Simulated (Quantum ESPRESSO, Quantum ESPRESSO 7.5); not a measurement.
# 1T-HfO2, 2 layers, AA stacking: a series in the field along the normal

What law, if any, do the results for 1T-HfO2, 2 layers, AA stacking follow against the field along the normal?

Calculated with Quantum ESPRESSO 7.5; plane-wave DFT, PBE, GBRV ultrasoft pseudopotentials (geometry by pw.x at PBE-D3(BJ), GBRV ultrasoft).

**1. The structure**

The cell holds 6 atoms: 4 O and 2 Hf. Its edges and angles: a = 3.240 Å, b = 3.240 Å, c = 25.237 Å, α = 90.0°, β = 90.0°, γ = 120.0°. It derives from HfO2. Vacuum lies along c.

Structure file:

```cif
data_structure
_symmetry_space_group_name_H-M 'P 1'
_symmetry_Int_Tables_number 1
_cell_length_a 3.2400
_cell_length_b 3.2400
_cell_length_c 25.2372
_cell_angle_alpha 90.000
_cell_angle_beta 90.000
_cell_angle_gamma 120.000
_cell_volume 229.44
loop_
_atom_site_label
_atom_site_type_symbol
_atom_site_fract_x
_atom_site_fract_y
_atom_site_fract_z
_atom_site_occupancy
O1 O 0.66667 0.33333 0.33680 1
Hf2 Hf 0.00000 0.00000 0.38670 1
O3 O 0.33333 0.66667 0.43660 1
O4 O 0.66667 0.33333 0.56340 1
Hf5 Hf 0.00000 0.00000 0.61330 1
O6 O 0.33333 0.66667 0.66320 1
```

Set-up: Cell and atoms are relaxed without a field with a D3(BJ) correction and then held. Sawtooth field with dipole correction, 17 Å of vacuum in the starting cell, Fermi-Dirac smearing of 0.002 Ry; bands along a path at each field.

Members -0.05, 0.1, -0.1, 0.2, -0.2, 0.3 and -0.3 took the same steps and show in the table alone.

This sheet is a model structure: its symmetry is held, and its stability is not tested here.

**2. Relaxing cell and ions of the reference**

What the set-up leaves free in this member is relaxed.

ref.relax.in

```
&control
  prefix = 'ref.relax'
  outdir = './out'
  pseudo_dir = './pseudo'
  nstep = 80
  forc_conv_thr = 0.0004
  calculation = 'vc-relax'
  etot_conv_thr = 1e-06
/
&system
  ibrav = 0
  nat = 6
  ntyp = 2
  ecutwfc = 50
  ecutrho = 250
  vdw_corr = 'grimme-d3'
  dftd3_version = 4
  occupations = 'smearing'
  smearing = 'fd'
  degauss = 0.004
/
&electrons
  conv_thr = 1e-09
  mixing_beta = 0.4
  electron_maxstep = 120
  mixing_mode = 'plain'
/
&ions
/
&cell
  cell_dofree = '2Dxy'
  press_conv_thr = 0.3
/
ATOMIC_SPECIES
  O   15.9990  o_pbe_v1.2.uspp.F.UPF
  Hf  178.4900  hf_pbe_v1.uspp.F.UPF
CELL_PARAMETERS angstrom
  3.24000000000000 0.00000000000000 0.00000000000000
  -1.62000000000000 2.80592230826158 0.00000000000000
  0.00000000000000 0.00000000000000 25.23718175173380
ATOMIC_POSITIONS crystal
  O   0.666666666700 0.333333333300 0.336804643388
  Hf  0.000000000000 0.000000000000 0.386703061140
  O   0.333333333300 0.666666666700 0.436601478892
  O   0.666666666700 0.333333333300 0.563398521108
  Hf  0.000000000000 0.000000000000 0.613296938860
  O   0.333333333300 0.666666666700 0.663195356612
K_POINTS automatic
  12 12 1 0 0 0
```

On the command line:

```bash
$ OMP_NUM_THREADS=1 mpirun -n 4 pw.x -nk 4 -in ref.relax.in > ref.relax.out
```

The program printed:

```text
Program PWSCF v.7.5 starts
[citation notice left out]

     Parallel version (MPI & OpenMP), running on       4 processor cores
     Number of MPI processes:                 4
     Threads/MPI process:                     1

     MPI processes distributed on     1 nodes
[...]
Current dimensions of program PWSCF are:
     Max number of different atomic species (ntypx) = 10
     Max number of k-points (npk) =  40000
     Max angular momentum in pseudopotentials (lmaxx) =  4
     Message from routine setup:
     using ibrav=0 with symmetry is DISCOURAGED, use correct ibrav instead

     K-points division:     npool     =       4
     Subspace diagonalization in iterative solution of the eigenvalue problem:
     a serial algorithm will be used

     G-vector sticks info
     --------------------
     sticks:   dense  smooth     PW     G-vecs:    dense   smooth      PW
     Sum         649     511    151               103549    73925   12147

     Using Slab Decomposition

     bravais-lattice index     =            0
     lattice parameter (alat)  =       6.1227  a.u.
     unit-cell volume          =    1548.3107 (a.u.)^3
     number of atoms/cell      =            6
     number of atomic types    =            2
     number of electrons       =        48.00
     number of Kohn-Sham states=           29
     kinetic-energy cutoff     =      50.0000  Ry
     charge density cutoff     =     250.0000  Ry
     scf convergence threshold =      1.0E-09
     mixing beta               =       0.4000
     number of iterations used =            8  plain     mixing
     energy convergence thresh.=      1.0E-06
     force convergence thresh. =      4.0E-04
     press convergence thresh. =      3.0E-01
     Exchange-correlation= SLA  PW   PBE  PBE
                           (   1   4   3   4   0   0   0)
     nstep                     =           80

     celldm(1)=   6.122713  celldm(2)=   0.000000  celldm(3)=   0.000000
     celldm(4)=   0.000000  celldm(5)=   0.000000  celldm(6)=   0.000000

     crystal axes: (cart. coord. in units of alat)
               a(1) = (   1.000000   0.000000   0.000000 )
               a(2) = (  -0.500000   0.866025   0.000000 )
               a(3) = (   0.000000   0.000000   7.789254 )

     reciprocal axes: (cart. coord. in units 2 pi/alat)
               b(1) = (  1.000000  0.577350 -0.000000 )
               b(2) = (  0.000000  1.154701  0.000000 )
               b(3) = (  0.000000 -0.000000  0.128382 )

     PseudoPot. # 1 for O  read from file:
     ./pseudo/o_pbe_v1.2.uspp.F.UPF
     Pseudo is Ultrasoft + core correction, Zval =  6.0
     Generated by new atomic code, or converted to UPF format
     Using radial grid of  737 points,  5 beta functions with:
                l(1) =   0
                l(2) =   0
                l(3) =   1
                l(4) =   1
                l(5) =   2
     Q(r) pseudized with  8 coefficients,  rinner =    0.900   0.900   0.900
                                                       0.900   0.900

     PseudoPot. # 2 for Hf read from file:
     ./pseudo/hf_pbe_v1.uspp.F.UPF
     Pseudo is Ultrasoft + core correction, Zval = 12.0
     Generated by new atomic code, or converted to UPF format
     Using radial grid of  921 points,  8 beta functions with:
                l(1) =   0
                l(2) =   0
                l(3) =   0
                l(4) =   1
                l(5) =   1
                l(6) =   2
                l(7) =   2
                l(8) =   3
     Q(r) pseudized with  6 coefficients,  rinner =    1.200   1.200   1.200
                                                       1.200   1.200   1.200
                                                       1.200

     atomic species   valence    mass     pseudopotential
     O                 6.00    15.99900     O ( 1.00)
     Hf               12.00   178.49000     Hf( 1.00)

     12 Sym. Ops., with inversion, found

   Cartesian axes

     site n.     atom                  positions (alat units)
         1        O      tau(   1) = (   0.5000000   0.2886751   2.6234568  )
         2        Hf     tau(   2) = (   0.0000000   0.0000000   3.0121282  )
         3        O      tau(   3) = (  -0.0000000   0.5773503   3.4007997  )
         4        O      tau(   4) = (   0.5000000   0.2886751   4.3884540  )
         5        Hf     tau(   5) = (   0.0000000   0.0000000   4.7771254  )
         6        O      tau(   6) = (  -0.0000000   0.5773503   5.1657968  )

     --------------------------------------------
     DFT-D3 Dispersion Correction (3-body terms):
     --------------------------------------------
       Reference C6 values for interpolation:

         atom   Coordination number   C6
         O          0.000            31.01
         O          0.993            25.63
         O          1.989            20.74
         Hf         0.000          2882.48
         Hf         1.925          1560.77
         Hf         3.884           841.95

       Values used:

         atom   Coordination number  R0_AB[au]  C6      C8
         O          2.873            2.345     20.74    418.58
         Hf        11.089            4.011    841.95 170130.07
         O          2.877            2.345     20.74    418.58
         O          2.877            2.345     20.74    418.58
         Hf        11.089            4.011    841.95 170130.07
         O          2.873            2.345     20.74    418.58

         Molecular C6 ( Ry / a.u.^6 ) =      5638.65

     number of k points=    19  Fermi-Dirac smearing, width (Ry)=  0.0040
                       cart. coord. in units 2pi/alat
        k(    1) = (   0.0000000   0.0000000   0.0000000), wk =   0.0138889
        k(    2) = (   0.0000000   0.0962250   0.0000000), wk =   0.0833333
        k(    3) = (   0.0000000   0.1924501   0.0000000), wk =   0.0833333
        k(    4) = (   0.0000000   0.2886751   0.0000000), wk =   0.0833333
        k(    5) = (   0.0000000   0.3849002   0.0000000), wk =   0.0833333
        k(    6) = (   0.0000000   0.4811252   0.0000000), wk =   0.0833333
        k(    7) = (   0.0000000  -0.5773503   0.0000000), wk =   0.0416667
        k(    8) = (   0.0833333   0.1443376   0.0000000), wk =   0.0833333
        k(    9) = (   0.0833333   0.2405626   0.0000000), wk =   0.1666667
        k(   10) = (   0.0833333   0.3367877   0.0000000), wk =   0.1666667
[...]
k(   19) = (   0.3333333   0.5773503   0.0000000), wk =   0.0277778

     Dense  grid:   103549 G-vectors     FFT dimensions: (  32,  32, 243)

[...]
total energy              =    -448.03019413 Ry
     estimated scf accuracy    <       0.02227287 Ry

[...]
iteration # 10     ecut=    50.00 Ry     beta= 0.40
[...]
negative rho (up, down):  2.335E-01 0.000E+00

[...]
End of self-consistent calculation

[...]
the Fermi energy is    -0.8345 ev

!    total energy              =    -448.03285380 Ry
     estimated scf accuracy    <          2.7E-10 Ry
     smearing contrib. (-TS)   =      -0.00000000 Ry
     internal energy E=F+TS    =    -448.03285380 Ry

     The total energy is F=E-TS. E is the sum of the following terms:
     one-electron contribution =   -2767.77589465 Ry
     hartree contribution      =    1388.93757518 Ry
     xc contribution           =    -180.82227304 Ry
     ewald contribution        =    1111.68356206 Ry
     DFT-D3 Dispersion         =      -0.05582335 Ry

     convergence has been achieved in  10 iterations

     negative rho (up, down):  2.335E-01 0.000E+00

     Forces acting on atoms (cartesian axes, Ry/au):

     atom    1 type  1   force =    -0.00000000    0.00000000    0.05648648
     atom    2 type  2   force =     0.00000000   -0.00000000    0.00089257
     atom    3 type  1   force =    -0.00000000    0.00000000   -0.05436354
     atom    4 type  1   force =     0.00000000   -0.00000000    0.05436354
     atom    5 type  2   force =     0.00000000   -0.00000000   -0.00089257
     atom    6 type  1   force =     0.00000000   -0.00000000   -0.05648648

     Total force =     0.110878     Total SCF correction =     0.000049

     Computing stress (Cartesian axis) and pressure

     negative rho (up, down):  2.335E-01 0.000E+00
          total   stress  (Ry/bohr**3)                   (kbar)     P=      -13.10
   0.00002744  -0.00000000   0.00000000            4.04       -0.00        0.00
  -0.00000000   0.00002744   0.00000000           -0.00        4.04        0.00
   0.00000000   0.00000000  -0.00032198            0.00        0.00      -47.37

     Energy error            =      6.5E-02 Ry
     Gradient error          =      5.6E-02 Ry/Bohr
     Cell gradient error     =      4.0E+00 kbar

     number of scf cycles    =   3
     number of bfgs steps    =   2

     enthalpy           old  =    -447.9675633586 Ry
     enthalpy           new  =    -448.0328538026 Ry

     CASE: enthalpy          _new < enthalpy          _old

     new trust radius        =       0.1528062787 bohr
     new conv_thr            =       0.0000000010 Ry

     new unit-cell volume =   1481.20076 a.u.^3 (   219.49131 Ang^3 )
     density =      3.18485 g/cm^3

CELL_PARAMETERS (angstrom)
   3.169004962   0.000000000   0.000000000
  -1.584502481   2.744438802   0.000000000
   0.000000000   0.000000000  25.237181752

ATOMIC_POSITIONS (crystal)
O                0.6666666667        0.3333333333        0.3471475614
Hf               0.0000000000       -0.0000000000        0.3868277029
O                0.3333333333        0.6666666667        0.4264184846
O                0.6666666667        0.3333333333        0.5735815154
Hf              -0.0000000000       -0.0000000000        0.6131722971
O                0.3333333333        0.6666666667        0.6528524386

[...]
NEW-OLD atomic charge density approx. for the potential
     New effective cutoffs (rho, wfc):  260.86   52.25

     Check: negative core charge=   -0.000005

     negative rho (up, down):  2.348E-01 0.000E+00

     total cpu time spent up to now is      110.8 secs

     per-process dynamical memory:   123.2 Mb

[...]
!    total energy              =    -448.04878810 Ry
[...]
Total force =     0.003693     Total SCF correction =     0.000052
[...]
number of bfgs steps    =   3
[...]
new trust radius        =       0.0431310797 bohr
[...]
!    total energy              =    -448.05229040 Ry
[...]
Total force =     0.004824     Total SCF correction =     0.000003
[...]
number of bfgs steps    =   4
[...]
new trust radius        =       0.0474441877 bohr
[...]
!    total energy              =    -448.05490207 Ry
[...]
Total force =     0.003728     Total SCF correction =     0.000012
[...]
number of bfgs steps    =   5
[...]
new trust radius        =       0.0704253186 bohr
[...]
!    total energy              =    -448.05640522 Ry
[...]
Total force =     0.002367     Total SCF correction =     0.000013
[...]
number of bfgs steps    =   6
[...]
!    total energy              =    -448.05996605 Ry
[...]
Total force =     0.000708     Total SCF correction =     0.000026
[...]
number of bfgs steps    =  20
[...]
new trust radius        =       0.0099488946 bohr
[...]
Self-consistent Calculation

     iteration #  1     ecut=    50.00 Ry     beta= 0.40
     Davidson diagonalization with overlap
     ethr =  1.00E-06,  avg # of iterations =  3.0

     Threshold (ethr) on eigenvalues was too large:
     Diagonalizing with lowered threshold

     Davidson diagonalization with overlap
     ethr =  2.84E-08,  avg # of iterations =  2.8

     negative rho (up, down):  2.371E-01 0.000E+00

     total cpu time spent up to now is      852.3 secs

     total energy              =    -448.06018542 Ry
     estimated scf accuracy    <       0.00001815 Ry

[...]
iteration # 10     ecut=    50.00 Ry     beta= 0.40
[...]
negative rho (up, down):  2.370E-01 0.000E+00

[...]
End of self-consistent calculation

          k = 0.0000 0.0000 0.0000 (  9131 PWs)   bands (ev):

   -62.5053 -62.5053 -31.3815 -31.3790 -30.9197 -30.9197 -30.9196 -30.9196
   -19.4416 -19.3919 -17.5760 -17.5128  -5.9739  -5.9739  -5.9612  -5.9612
    -5.7760  -5.3875  -3.2804  -2.7154  -2.6556  -2.6556  -2.6265  -2.6265
     2.7757   2.7757   2.8133   2.8133   2.9727

          k = 0.0000 0.0959 0.0000 (  9160 PWs)   bands (ev):

   -62.5029 -62.5029 -31.3705 -31.3680 -30.9770 -30.9768 -30.9297 -30.9296
   -19.3314 -19.2822 -17.6439 -17.5840  -5.9608  -5.9258  -5.8898  -5.8749
    -5.6684  -5.3185  -3.1938  -2.9329  -2.9131  -2.7568  -2.7212  -2.6176
     2.7613   2.8088   2.9391   3.2070   3.5880

          k = 0.0000 0.1918 0.0000 (  9200 PWs)   bands (ev):

   -62.4965 -62.4965 -31.3407 -31.3385 -31.1285 -31.1283 -30.9568 -30.9567
   -19.0392 -18.9921 -17.8158 -17.7643  -5.9134  -5.7915  -5.6615  -5.6407
    -5.4129  -5.1802  -3.6514  -3.5247  -2.9958  -2.9496  -2.7952  -2.4797
     2.6787   2.7893   3.3564   3.6639   3.9148

          k = 0.0000 0.2877 0.0000 (  9246 PWs)   bands (ev):

   -62.4878 -62.4877 -31.3420 -31.3415 -31.2838 -31.2823 -30.9936 -30.9935
   -18.6954 -18.6540 -17.9833 -17.9415  -5.8835  -5.7023  -5.3623  -5.3325
    -5.1878  -5.1038  -4.1545  -3.8130  -3.2448  -3.1911  -2.5435  -2.4075
     2.6013   2.7541   3.8662   3.8700   3.9002

          k = 0.0000 0.3836 0.0000 (  9284 PWs)   bands (ev):

   -62.4790 -62.4790 -31.5228 -31.5224 -31.2499 -31.2482 -31.0301 -31.0300
   -18.5855 -18.5560 -17.9001 -17.8653  -6.1646  -6.0300  -5.1018  -5.0611
    -5.0025  -4.8191  -4.0233  -3.6435  -3.3957  -3.3386  -2.5891  -2.4506
     2.5362   2.7110   3.7752   3.9573   4.3318

          k = 0.0000 0.4794 0.0000 (  9274 PWs)   bands (ev):

   -62.4725 -62.4725 -31.6559 -31.6555 -31.2184 -31.2169 -31.0566 -31.0565
   -18.6749 -18.6557 -17.6554 -17.6302  -6.5468  -6.4460  -4.9614  -4.9115
    -4.6060  -4.3894  -3.7247  -3.4902  -3.4236  -3.3651  -2.8325  -2.5894
     2.4620   2.6507   3.6280   3.8026   4.6419

[...]
-4.4919  -
[key lines of the parts left out:]
total energy              =    -448.06019046 Ry
the Fermi energy is     1.0048 ev
convergence has been achieved in  14 iterations
```

It took 18 min on 4 MPI ranks of Arm Neoverse V2, shared host; peak memory 1.3 GiB.

Step by step (22 of 28):

```csv
step,energy less that of the first step (eV),largest force (eV/Å),volume (Å³)
1,0.0000,4.1684,229.44
2,-1.3937,3.0266,224.48
4,-2.4988,0.0632,219.49
5,-2.5464,0.0791,221.96
6,-2.5820,0.0615,224.69
7,-2.6024,0.0251,228.77
9,-2.6027,0.0264,229.08
10,-2.6029,0.0274,229.21
11,-2.6033,0.0285,229.35
13,-2.6048,0.0317,229.73
14,-2.6061,0.0323,229.98
15,-2.6078,0.0314,230.26
16,-2.6099,0.0251,230.50
18,-2.6234,0.0494,231.05
19,-2.6346,0.0530,231.35
20,-2.6481,0.0430,231.69
22,-2.6509,0.0092,231.63
23,-2.6539,0.0115,231.05
24,-2.6565,0.0130,230.41
25,-2.6586,0.0069,229.45
27,-2.6590,0.0002,228.90
28,-2.6591,0.0005,228.90
```

```
cell as run  before  after  change
      a (Å)   3.240  3.236  -0.1 %
      b (Å)   3.240  3.236  -0.1 %
```

The atoms that moved most (Å, along periodic axes as changes of fractional coordinates times the final cell, across vacuum about the mean position):

```
atom     dx     dy      dz  length
  O6  0.000  0.000  -0.777   0.777
  O1  0.000  0.000   0.777   0.777
 Hf2  0.000  0.000   0.487   0.487
 Hf5  0.000  0.000  -0.487   0.487
  O3  0.000  0.000   0.196   0.196
  O4  0.000  0.000  -0.196   0.196
```

Final coordinates:

```cif
data_structure
_symmetry_space_group_name_H-M 'P 1'
_symmetry_Int_Tables_number 1
_cell_length_a 3.2362
_cell_length_b 3.2362
_cell_length_c 25.2372
_cell_angle_alpha 90.000
_cell_angle_beta 90.000
_cell_angle_gamma 120.000
_cell_volume 228.90
loop_
_atom_site_label
_atom_site_type_symbol
_atom_site_fract_x
_atom_site_fract_y
_atom_site_fract_z
_atom_site_occupancy
O1 O 0.66667 0.33333 0.36758 1
Hf2 Hf 0.00000 0.00000 0.40601 1
O3 O 0.33333 0.66667 0.44437 1
O4 O 0.66667 0.33333 0.55563 1
Hf5 Hf 0.00000 0.00000 0.59399 1
O6 O 0.33333 0.66667 0.63242 1
```

 The last row is no step: it is a fresh SCF in the final cell with a new plane-wave basis, -0 meV from the row before.

This step gave:

| Item | Value |
| --- | --- |
| free energy | -6096.1746 eV |
| Fermi energy | 1.136 eV |

(Continued in part 2 of 4.)

[Logs are printed without paths, hosts, clocks, repeated set-up lines and the standing remarks that a program may print on its own settings, such as how far it seeks lower states.]

[Hosts, paths, dates, database ids (printed as entryN), source tags and the programs' standing remarks are cut or masked in the printed files.]

[Maps of the electrostatic potential energy from the unnamed code leave out the sawtooth potential of an applied field or a dipole correction, so their vacuum need not be flat; planar profiles and work functions include it.]
